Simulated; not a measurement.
# Static equation of state of random diamond-structure alloy of Si and Ge (64 atoms)

The cell holds 64 atoms: 33 Si and 31 Ge. Cell: a = 11.207 Å, b = 11.213 Å, c = 11.215 Å, α = 90.0°, β = 90.0°, γ = 90.0°. It derives from Si (diamond-structure) and Ge, repeated 2×2×2. The starting structure: Diamond-structure Si, 2 x 2 x 2 conventional cells, 31 of 64 Si sites given to Ge at random (x = 0.484), lattice by Vegard's rule (a = 5.541 Å); minimised with a classical potential.

Calculated with an electronic-structure code: Kohn-Sham DFT, PBE, PAW (set soft_2), plane waves; cutoff 420 eV, Γ point, fermi-dirac smearing of 0.025 eV. Cell and atoms were relaxed first, to V0 = 22.021 Å³ an atom at a residual P0 = 0.006 GPa. The cell was then scaled evenly, and the atoms were relaxed at each volume.

```
volume (Å³/atom)  pressure (GPa)
          19.819               ?
          20.700           5.456
          21.361           2.508
          22.682          -2.117
          23.342          -3.913
```

**Question.** Fit the third-order Birch–Murnaghan equation to the rows given and extrapolate to the withheld row.

**Working.**

Take the Eulerian strain f = ½[(V0/V)^(2/3) − 1] and the normalised pressure F = (P − P0) / [3f(1 + 2f)^(5/2)]. The third-order Birch–Murnaghan equation is then the line F = B0 + (3/2)B0(B′ − 4) f, so u = f and v = F.

| u = f | v = F (GPa) |
| --- | --- |
| 0.0210565 | 77.8137 |
| 0.0102568 | 77.2875 |
| -0.00975637 | 76.1984 |
| -0.0190505 | 75.5677 |

With n = 4: mean u = 6.2661e-4, mean v = 76.7168, Σ(u − ū)² = 0.0010051, Σ(u − ū)(v − v̄) = 0.055898. Slope b = 0.055898 / 0.0010051 = 55.613; intercept a = v̄ − b ū = 76.682.

So B0 = a = 76.7 GPa and B′ = 4 + 2b/(3a) = 4.48. At the withheld volume f = 0.03638, F = a + b f = 78.71 GPa, and P = P0 + 3f(1 + 2f)^(5/2) F.

Prediction at 19.819: 10.25 GPa. The run gave 10.19 GPa, so the fit is high by 0.061 GPa (0.60 % of the value).

B′ = 4.5 lies in the range of 3 to 6 that is common for dense crystals. Among the rows given, the largest miss of the fit is at 23.342, by 0.0028 GPa (0.020 % of the range of the table).

Limits: Static cells at zero temperature; the cell shape is held. The program notes that the SCF threshold of these relaxations is loose for the stress. Only the Γ point is sampled, in a cell whose shortest periodic width is 11 Å.

Wall times in the study that this comes from, which may hold more runs than are used here (PBE, Si33Ge31, 64 atoms, k-mesh 1×1×1, cutoff 420 eV), all on 4 threads of Arm Neoverse V1, shared host:

| run | runs | wall time |
| --- | --- | --- |
| SCF and DOS | 1 | 20 s |
| relaxation of atoms | 5 | 25 to 28 s each |

[Logs are printed without paths, hosts, clocks, repeated set-up lines and the standing remarks that a program may print on its own settings, such as how far it seeks lower states.]

[Hosts, paths, dates, database ids (printed as entryN), source tags and the programs' standing remarks are cut or masked in the printed files.]
